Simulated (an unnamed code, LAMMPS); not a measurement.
# Site preference of N in place of C in amorphous carbon (106 atoms), part 2 of 3

Aim: make N in place of C at several sites of amorphous carbon (106 atoms), relax each, and compare their energies.

unnamed code; Kohn-Sham DFT, RPBE, PAW (set soft_2), plane waves.

The cell: 106 C. The quench rate of 500 K/ps is many orders above laboratory rates. The starting topology of bonds comes from the classical model. The Brillouin zone is sampled at Γ only, in a cell whose shortest periodic width is 11 Å.

So far. Step 2 (Single point at the start): The r.m.s. force at the start is 1.2 eV/Å. Step 3 (Relaxation): The relaxation converged after 34 steps, 19.8 eV below its start, with a largest force component of 0.039 eV/Å.

### Step 4. Single point at the relaxed geometry

The electronic structure is read at the final geometry, in a run of its own.

Contents of input.yaml:

```yaml
crystal:
  lattice:
    - [10.737, 0.0, 0.0]
    - [0.0, 10.737, 0.0]
    - [0.0, 0.0, 10.737]
  atoms:
    - { symbol: C, position: [0.67943, 0.95233, 0.70371] }
    - { symbol: C, position: [0.98112, 0.33529, 0.38883] }
    - { symbol: C, position: [0.72743, 0.09646, 0.51848] }
    - { symbol: C, position: [0.54132, 0.81995, 0.00333] }
    - { symbol: C, position: [0.005, 0.95208, 0.30839] }
    - { symbol: C, position: [0.25948, 0.48207, 0.12067] }
    [... 94 atom lines left out ...]
    - { symbol: C, position: [0.05956, 0.3308, 0.13874] }
    - { symbol: C, position: [0.09093, 0.14924, 0.2918] }
    - { symbol: C, position: [0.00661, 0.30628, 0.02533] }
    - { symbol: C, position: [0.35689, 0.55232, 0.10894] }
    - { symbol: C, position: [0.90956, 0.7219, 0.28667] }
    - { symbol: C, position: [0.38907, 0.13568, 0.90673] }
kpoints:
  mp_grid: { grid: [1, 1, 1] }
hamiltonian:
  xc: rpbe
scf:
  occupations: { method: fermi_dirac, width: 0.05 }
output:
  forces: true
  stress: true
  populations: true
  dos:
    method: { smearing: { sigma: 0.15 } }
    de: 0.1
    projected: { site_lists: { C: [C] } }
  eigenvalues: true
  write_density: true
  write_potential: true
  volumetric_format: npy
```

Command:

```
> dft run input.yaml --threads 4 --pin off --max-ram 8192MiB --backend cpu --events-out ev --progress --plain --runs-dir out
```

Numbers of over 12 decimals in the logs are rounded to 6 here.

The log of the run:

```text
[...]
Crystal: 106 atoms, lattice volume = 1237.795 Å³
Basis set: ecut = 420 eV, 24111 PW (Γ), exchange–correlation on 144×144×144 points (8 copies of the dense FFT grid, shifted against one another)
Bands: 318, of which v1, the nominal top of the filled ones, is band 212 counted from 1 (211 counted from 0)
Symmetry: 1 space group operations
[...]
k-points: 1
[...]
SCF iter   1: F=—  HF=-26643.812340 eV  |F-HF|=—  |Δ(HF+E_count)|=         —  Δρ=1.61e-2  dr2=8.57e0  ethr=1.77e-3  ⟨swp⟩=6.0  Hψ=1406  notcnv=0  defer=69
[...]
SCF iter  13: F=-26642.673333 eV  HF=-26642.673333 eV  |F-HF|=2.56e-8  |Δ(HF+E_count)|=   2.56e-9  Δρ=1.66e-6  dr2=4.83e-8  ethr=2.36e-11  ⟨swp⟩=29.0  Hψ=2963  notcnv=0
SCF 1 converged in 13 iterations: F = -26642.673333 eV  dr2 = 4.83e-8
[...]
WARN: The input density's exchange-correlation potential varies sharply where the density is thin. Do not read a vacuum level from v_tot or v_xc, or from such a field of the output density. On a cell that repeats whose density bears no net charge and no dipole along the vacuum's axis use v_es (v_loc + v_h of the components); [...]
SCF converged after 13 iterations
Free energy (F): -26642.673333 eV
[...]
Internal energy: -26642.507234 eV  (E = F + TS)
E sigma→0 (E₀):  -26642.590283 eV
Entropy (-TS):   -0.166099 eV (-1.567 meV/atom)
Fermi energy:    4.230645 eV
[...]
--- Forces (eV/Å), atoms counted from 1 ---
  atom   1  C      0.00239774    -0.00400718    -0.00046064
  atom   2  C     -0.01630660    -0.00535302     0.00409680
  atom   3  C      0.00985094    -0.00239150     0.01497221
  atom   4  C     -0.01052924    -0.01472126    -0.00173014
  atom   5  C     -0.00613506    -0.00287070    -0.00298452
  atom   6  C     -0.00341490     0.00252580    -0.00985454
  atom   7  C      0.00047998     0.00017113     0.00212892
  atom   8  C      0.00524885     0.00352346    -0.00211624
  atom   9  C     -0.00240070    -0.00148643    -0.00694648
  atom  10  C      0.00491297    -0.00012994     0.00441420
  atom  11  C      0.00560578     0.00044903     0.00140566
  atom  12  C     -0.01025676    -0.02822237    -0.00077962
  atom  13  C      0.00211567    -0.00125119     0.01024193
  atom  14  C     -0.00447148     0.00048716     0.00333954
[...]
atom 105  C      0.00246188     0.00615877     0.00499160
  atom 106  C      0.00152288    -0.00564764    -0.00088037
  max |Σ_I F_I| component: 1.49e-4 eV/Å
--- Stress (GPa, compression-positive) ---
      -12.232147      -0.267493      -2.076241
       -0.267494      -4.101112      -1.099594
       -2.076240      -1.099593      -8.557426
  P = ⅓ Tr σ = -8.2969 GPa (-82.969 kbar)
--- Band table (eV) ---
[...]
--- Löwdin populations: 106 sites ---
  site symbol       q [e]
     0      C      3.9751
     1      C      3.9358
     2      C      3.9549
[...]
105      C      4.0962
  spilling = 0.010071 (of n_electrons = 424.000000)
```

The job ended after 16 s (4 threads of Arm Neoverse V2, shared host; peak memory 1.4 GiB; 59 s of CPU time).

The program notes that the exchange-correlation potential is rough where the density is thin.

The run gave:

- free energy: -26642.6733 eV
- free energy per atom: -251.3460 eV/atom
- SCF cycles: 13
- pressure: -8.297 GPa
- r.m.s. force component: 0.00681 eV/Å
- longest force: 0.04949 eV/Å
- Fermi energy: 4.231 eV
- levels partly filled by over 2 per cent: 3
- spilling of the projection: 0.01007

The mean of these charges, 0.040 e, is only the charge that the projection spills.

Löwdin charges by element and coordination (they lack the spilled electrons, 0.040 e an atom on average):

| element | coordination | atoms | mean charge (e) | spread | least | most |
| --- | --- | --- | --- | --- | --- | --- |
| C | all | 106 | 0.0403 | 0.0375 | -0.0962 | 0.174 |
| C | 2 | 15 | 0.0418 | 0.0508 | -0.0962 | 0.130 |
| C | 3 | 84 | 0.0386 | 0.0356 | -0.0377 | 0.174 |
| C | 4 | 7 | 0.0573 | 0.0151 | 0.0371 | 0.0795 |

Density of states as counts of states in windows of 1 eV (from the Fermi level), total and the larger projections:

| from (eV) | to (eV) | total | C p | C s |
| --- | --- | --- | --- | --- |
| -14 | -13 | 13.2 | 6.8 | 6.3 |
| -13 | -12 | 17.6 | 9.9 | 7.5 |
| -12 | -11 | 17.4 | 11.2 | 6.0 |
| -11 | -10 | 19.7 | 14.1 | 5.4 |
| -10 | -9 | 22.4 | 18.0 | 4.1 |
| -9 | -8 | 22.5 | 19.5 | 2.7 |
| -8 | -7 | 30.5 | 27.6 | 2.5 |
| -7 | -6 | 37.0 | 34.5 | 2.2 |
| -6 | -5 | 33.3 | 31.5 | 1.5 |
| -5 | -4 | 27.5 | 26.3 | 1.0 |
| -4 | -3 | 26.5 | 25.5 | 0.9 |
| -3 | -2 | 22.9 | 22.0 | 0.8 |
| -2 | -1 | 22.5 | 21.6 | 0.7 |
| -1 | 0 | 21.3 | 20.0 | 1.1 |
| 0 | 1 | 20.7 | 19.5 | 1.0 |
| 1 | 2 | 20.9 | 19.4 | 1.1 |
| 2 | 3 | 18.3 | 16.6 | 1.1 |
| 3 | 4 | 20.1 | 17.5 | 1.6 |
| 4 | 5 | 22.0 | 16.7 | 2.4 |

Between -20 and -14 eV lie 90 more states.

The levels nearest the highest filled one (over half full), pooled over k-points and spins:

| level less the highest filled one (eV) | occupation |
| --- | --- |
| -0.592 | 2 |
| -0.462 | 2 |
| -0.383 | 2 |
| -0.304 | 2.00 |
| -0.184 | 1.97 |
| 0 | 1.32 |
| 0.084 | 0.532 |
| 0.163 | 0.14 |
| 0.250 | 0.026 |
| 0.299 | 0.01 |
| 0.408 | 0.001 |
| 0.481 | 0 |

Valence density in the ab plane at fractional z = 0.499, with atoms of C within 0.2 Å of it. It is the smooth field of the valence electrons, not physical close to the nuclei.

Ten even steps from '0' (0.0 e/Å³) to '9' (1.9 e/Å³), each cell a mean:
```
001110000268866642000135897310
013431001245322211000013576311
236774333332100000000001122211
247899876321000000000000000012
123457897310000000000000000011
000112587410000000000000000000
000001257643210000000000011100
000000146877642100000000144310
000000013468874321111112488620
000000000124566654444333588731
000000000001123555678643346641
110000000000001223466421124663
543210000000000111232100013567
987421000000001233331000001247
886310000000013688631000000125
432100000000014898421000110012
110000000000114874100012321001
000000000134457962000025862000
000000001368899973100137973100
000000002477767886311247752000
000000024553212489754676310000
000000124642111489766886200000
000000013454333687423676310000
000000001368877774101245543100
```
Columns run along a (10.7 Å), rows up along b (10.7 Å). Atoms in or near the plane, at fractional coordinates: C at (0.87, 0.62), C at (0.38, 0.99), C at (0.23, 0.81), C at (0.11, 0.86), C at (0.03, 0.41), C at (0.49, 0.22), C at (0.81, 0.22), C at (0.53, 0.36), C at (0.58, 0.11).

Electrostatic potential energy in the ab plane at fractional z = 0.499, with atoms of C within 0.2 Å of it. With pseudopotentials it is smooth inside the atoms' cores, unlike the true potential.

Ten even steps from '0' (-55 eV) to '9' (9 eV), each cell a mean:
```
999999999840166358999985466799
998789999876788899999998765799
973137888888999999999999988899
872015215889999999999999999998
997675003899999999999999999999
999998546789999999999999999999
999999863378899999999999999999
999999962265468999999999876799
999999987772047789999998610389
999999999986576458867888610389
999999999999987567514778876789
999999999999999888635888987547
668899999999999999888999997546
004889999999999878889999999875
015899999999997214789999999985
778999999999996003899999999998
999999999999997557999999889999
999999999977773268999985358999
999999999821440038999972017999
999999999731563356799875248999
999999987677898730277436899999
999999985478999730165004899999
999999997776787666787446899999
999999999840164137999876678999
```
Columns run along a (10.7 Å; values clipped at the 3rd and 97th percentile), rows up along b (10.7 Å). Atoms in or near the plane, at fractional coordinates: C at (0.87, 0.62), C at (0.38, 0.99), C at (0.23, 0.81), C at (0.11, 0.86), C at (0.03, 0.41), C at (0.49, 0.22), C at (0.81, 0.22), C at (0.53, 0.36), C at (0.58, 0.11).

Counting bands leaves a spacing of only 0.084 eV (at Γ alone), which the smearing bridges: 3 levels are partly filled by over 2 %, so a gap, if any, is small at this level. Löwdin charges run from -0.10 to +0.17 e, about a mean that is the spilled charge alone. Within 0.4 eV of the Fermi level the largest share is C p (95 % of the projected weight).

### Step 5. N on a site of C, site C78

The site has 2 bonded neighbours (C2) at 1.34 Å on average, by cutoffs that count no bonds between two metal atoms or like ions. The change is made in the relaxed cell and the atoms are relaxed again.

Contents of input.yaml:

```yaml
crystal:
  lattice:
    - [10.737, 0.0, 0.0]
    - [0.0, 10.737, 0.0]
    - [0.0, 0.0, 10.737]
  atoms:
    [... atom lines 1 to 74 left out ...]
    - { symbol: C, position: [0.40631, 0.33285, 0.80345] }
    - { symbol: C, position: [0.6144, 0.28283, 0.1051] }
    - { symbol: C, position: [0.78782, 0.89762, 0.34255] }
    - { symbol: "N", position: [0.41996, 0.85577, 0.20873] }
    - { symbol: C, position: [0.2752, 0.31892, 0.76937] }
    - { symbol: C, position: [0.46129, 0.62652, 0.11399] }
    - { symbol: C, position: [0.51574, 0.58001, 0.54541] }
    [... atom lines 82 to 106 left out ...]
kpoints:
  mp_grid: { grid: [1, 1, 1] }
hamiltonian:
  xc: rpbe
scf:
  occupations: { method: fermi_dirac, width: 0.05 }
output:
  forces: true
  eigenvalues: true
relax:
  f_tol: 0.05
  max_steps: 90
```

The log of the run:

```text
[...]
Crystal: 106 atoms, lattice volume = 1237.795 Å³
Basis set: ecut = 420 eV, 24111 PW (Γ), exchange–correlation on 144×144×144 points (8 copies of the dense FFT grid, shifted against one another)
Bands: 319, of which v1, the nominal top of the filled ones, is band 213 counted from 1 (212 counted from 0)
Symmetry: 1 space group operations
[...]
k-points: 1
[...]
SCF iter   1: F=—  HF=-26777.661201 eV  |F-HF|=—  |Δ(HF+E_count)|=         —  Δρ=1.60e-2  dr2=8.81e0  ethr=1.77e-3  ⟨swp⟩=5.0  Hψ=1277  notcnv=0  defer=84
[...]
SCF iter   9: F=-26776.495242 eV  HF=-26776.495283 eV  |F-HF|=4.10e-5  |Δ(HF+E_count)|=   1.61e-7  Δρ=5.61e-5  dr2=5.75e-5  ethr=1.47e-8  ⟨swp⟩=25.0  Hψ=2384  notcnv=0
SCF 1 converged in 9 iterations: F = -26776.495242 eV  dr2 = 5.75e-5
[...]
relax step   1: F+E_penalty+E_count = -26776.49524158 eV  Δ(F+E_penalty+E_count) = +0.000e0 eV  max|allowed force component| = 2.140e0 eV/Å  Δτ_max = 0.0000 Å  (9 SCF iters, dr2 threshold 6.25e-5 eV, accepted)
[...]
relax step   2: F+E_penalty+E_count = -26776.68394682 eV  Δ(F+E_penalty+E_count) = -1.887e-1 eV  max|allowed force component| = 1.079e0 eV/Å  Δτ_max = 0.0505 Å  (7 SCF iters, dr2 threshold 1.00e-4 eV, accepted)
[...]
relax step   3: F+E_penalty+E_count = -26776.78007762 eV  Δ(F+E_penalty+E_count) = -9.613e-2 eV  max|allowed force component| = 8.115e-1 eV/Å  Δτ_max = 0.0481 Å  (8 SCF iters, dr2 threshold 7.28e-5 eV, accepted)
relax step   4: F+E_penalty+E_count = -26776.83256795 eV  Δ(F+E_penalty+E_count) = -5.249e-2 eV  max|allowed force component| = 7.273e-1 eV/Å  Δτ_max = 0.0521 Å  (6 SCF iters, dr2 threshold 1.00e-4 eV, accepted)
relax step   5: F+E_penalty+E_count = -26776.88910293 eV  Δ(F+E_penalty+E_count) = -5.653e-2 eV  max|allowed force component| = 6.363e-1 eV/Å  Δτ_max = 0.1294 Å  (6 SCF iters, dr2 threshold 1.00e-4 eV, accepted)
relax step   6: F+E_penalty+E_count = -26776.93179182 eV  Δ(F+E_penalty+E_count) = -4.269e-2 eV  max|allowed force component| = 4.078e-1 eV/Å  Δτ_max = 0.0266 Å  (6 SCF iters, dr2 threshold 1.00e-4 eV, accepted)
relax step   7: F+E_penalty+E_count = -26776.97106819 eV  Δ(F+E_penalty+E_count) = -3.928e-2 eV  max|allowed force component| = 3.889e-1 eV/Å  Δτ_max = 0.0424 Å  (6 SCF iters, dr2 threshold 6.83e-5 eV, accepted)
relax step   8: F+E_penalty+E_count = -26777.05308578 eV  Δ(F+E_penalty+E_count) = -8.202e-2 eV  max|allowed force component| = 5.540e-1 eV/Å  Δτ_max = 0.1095 Å  (6 SCF iters, dr2 threshold 6.21e-5 eV, accepted)
relax step   9: F+E_penalty+E_count = -26777.50510993 eV  Δ(F+E_penalty+E_count) = -4.520e-1 eV  max|allowed force component| = 2.273e0 eV/Å  Δτ_max = 0.1950 Å  (7 SCF iters, dr2 threshold 1.00e-4 eV, accepted)
relax step  10: F+E_penalty+E_count = -26778.17393062 eV  Δ(F+E_penalty+E_count) = -6.688e-1 eV  max|allowed force component| = 6.241e-1 eV/Å  Δτ_max = 0.1947 Å  (6 SCF iters, dr2 threshold 1.00e-4 eV, accepted)
relax step  11: F+E_penalty+E_count = -26778.15173729 eV  Δ(F+E_penalty+E_count) = +2.219e-2 eV  max|allowed force component| = 1.040e0 eV/Å  Δτ_max = 0.1271 Å  (7 SCF iters, dr2 threshold 2.94e-5 eV, rejected (line search))
relax step  12: F+E_penalty+E_count = -26778.26420227 eV  Δ(F+E_penalty+E_count) = -9.027e-2 eV  max|allowed force component| = 1.882e-1 eV/Å  Δτ_max = 0.0622 Å  (10 SCF iters, accepted)
relax step  13: F+E_penalty+E_count = -26778.26503666 eV  Δ(F+E_penalty+E_count) = -8.344e-4 eV  max|allowed force component| = 2.996e-1 eV/Å  Δτ_max = 0.0654 Å  (8 SCF iters, dr2 threshold 2.67e-6 eV, accepted)
relax step  14: F+E_penalty+E_count = -26778.28007004 eV  Δ(F+E_penalty+E_count) = -1.503e-2 eV  max|allowed force component| = 8.911e-2 eV/Å  Δτ_max = 0.0183 Å  (6 SCF iters, dr2 threshold 8.16e-6 eV, accepted)
relax step  15: F+E_penalty+E_count = -26778.28165518 eV  Δ(F+E_penalty+E_count) = -1.585e-3 eV  max|allowed force component| = 5.937e-2 eV/Å  Δτ_max = 0.0054 Å  (8 SCF iters, accepted)
[...]
relax step  16: F+E_penalty+E_count = -26778.28273672 eV  Δ(F+E_penalty+E_count) = -1.082e-3 eV  max|allowed force component| = 4.239e-2 eV/Å  Δτ_max = 0.0078 Å  (8 SCF iters, accepted)
SCF converged after 8 iterations
Free energy (F): -26778.282737 eV
[...]
Internal energy: -26778.166945 eV  (E = F + TS)
E sigma→0 (E₀):  -26778.224841 eV
Entropy (-TS):   -0.115792 eV (-1.092 meV/atom)
Fermi energy:    4.172207 eV
[...]
--- Forces (eV/Å), atoms counted from 1 ---
  atom   1  C     -0.00422436    -0.00186437     0.00064208
  atom   2  C     -0.02111507    -0.00305162     0.00384536
  atom   3  C     -0.00072922    -0.00258415    -0.00270932
  atom   4  C      0.00735792     0.01603495     0.00157240
  atom   5  C      0.00149627    -0.00371917     0.00193629
  atom   6  C      0.02643643     0.00461253     0.01605819
  atom   7  C      0.00128803    -0.00312435     0.00051641
  atom   8  C     -0.00218159    -0.00037868    -0.00036309
  atom   9  C     -0.00187370     0.00233652    -0.00141973
  atom  10  C      0.00132741    -0.00010898    -0.00447232
  atom  11  C      0.00143737     0.00540764     0.00178272
  atom  12  C      0.03063086     0.00773004    -0.04239197
  atom  13  C      0.00760626     0.00222509    -0.00085177
  atom  14  C     -0.00253718     0.00134515     0.00053048
[...]
atom 105  C     -0.01678258    -0.00583240     0.01025984
  atom 106  C      0.00024678     0.00233639     0.00074326
  max |Σ_I F_I| component: 7.55e-5 eV/Å
--- Band table (eV) ---
[...]
--- Relaxed structure (16 steps of the walk, 15 accepted, 0 SCFs on fresh bases) ---
  F+E_penalty+E_count = -26778.28273672 eV   max|allowed force component| = 4.239e-2 eV/Å
  atoms:
    - { symbol: C, position: [0.674693, 0.954198, 0.709579] }
    - { symbol: C, position: [0.979910, 0.336324, 0.390271] }
    - { symbol: C, position: [0.725799, 0.097438, 0.522052] }
    - { symbol: C, position: [0.540163, 0.802697, 0.011263] }
[...]
- { symbol: C, position: [0.389615, 0.137891, 0.903658] }
```

Elapsed: 2.6 min, on 4 threads; peak memory 1.4 GiB.

The relaxation converged after 16 steps, 1.79 eV below its start, with a largest force component of 0.042 eV/Å.

The surroundings of the N atom, after relaxation, nearest first, numbered as they follow in the input and with coordinates relative to it.

| atom | x | y | z | distance (Å) | bonds |
| --- | --- | --- | --- | --- | --- |
| N78 | 0.00 | 0.00 | 0.00 | 0.00 | 2 |
| C18 | -0.33 | -0.66 | 1.09 | 1.32 | 3 |
| C46 | 1.06 | -0.80 | -0.67 | 1.48 | 4 |
| C13 | 2.31 | -0.02 | -0.33 | 2.33 | 3 |
| C39 | 1.09 | -2.18 | 0.09 | 2.44 | 4 |
| C32 | -0.94 | -0.06 | 2.25 | 2.44 | 3 |
| C86 | 0.15 | -2.04 | 1.33 | 2.44 | 3 |
| C4 | 1.34 | -1.04 | -2.15 | 2.74 | 3 |
| C71 | 2.89 | -0.65 | 0.78 | 3.07 | 3 |
| C21 | -0.38 | 1.04 | 2.94 | 3.15 | 3 |
| C72 | 2.44 | -2.02 | 0.79 | 3.26 | 3 |
| C53 | 2.91 | 0.59 | -1.48 | 3.32 | 3 |
| C80 | 0.53 | -3.07 | -1.19 | 3.33 | 3 |

The column of bonds counts only the pairs C-C within 1.85 Å, C-N within 1.79 Å; other neighbours, such as metal atoms beside each other in a compound, aren't counted, and periodic images can show an atom twice.

The largest move is 0.57 Å, by C46.

### Step 6. N on a site of C, site C51

The site has 4 bonded neighbours (C4) at 1.62 Å on average. 

Input and log are left out; they have the form of those shown for this kind of step.

Wall time 4.2 min (4 threads of Arm Neoverse V2, shared host); peak memory 1.4 GiB; 16 min of CPU time.

The relaxation converged after 25 steps, 3.85 eV below its start, with a largest force component of 0.049 eV/Å.

The surroundings of the N atom, after relaxation, nearest first, numbered as they follow in the input and with coordinates relative to it.

| atom | x | y | z | distance (Å) | bonds |
| --- | --- | --- | --- | --- | --- |
| N51 | 0.00 | 0.00 | 0.00 | 0.00 | 3 |
| C67 | 1.21 | 0.26 | 0.70 | 1.43 | 3 |
| C36 | -0.99 | 1.01 | -0.35 | 1.46 | 3 |
| C14 | -0.70 | -1.27 | 0.18 | 1.46 | 3 |
| C87 | -1.71 | -1.31 | 1.12 | 2.43 | 3 |
| C38 | 1.49 | 1.42 | 1.47 | 2.52 | 3 |
| C30 | 2.52 | -0.60 | 0.52 | 2.64 | 4 |
| C88 | -1.69 | 1.38 | -1.50 | 2.65 | 3 |
| C48 | -1.81 | 1.89 | 0.59 | 2.69 | 4 |
| C15 | -0.85 | -2.45 | -0.85 | 2.73 | 4 |

The column of bonds counts only the pairs C-C within 1.85 Å, C-N within 1.79 Å; other neighbours, such as metal atoms beside each other in a compound, aren't counted, and periodic images can show an atom twice.

The largest move is 1.29 Å, by C29.

(Part 2 of 3 ends here.)

[Logs are printed without paths, hosts, clocks, repeated set-up lines and the standing remarks that a program may print on its own settings, such as how far it seeks lower states.]

[Hosts, paths, dates, database ids (printed as entryN), source tags and the programs' standing remarks are cut or masked in the printed files.]
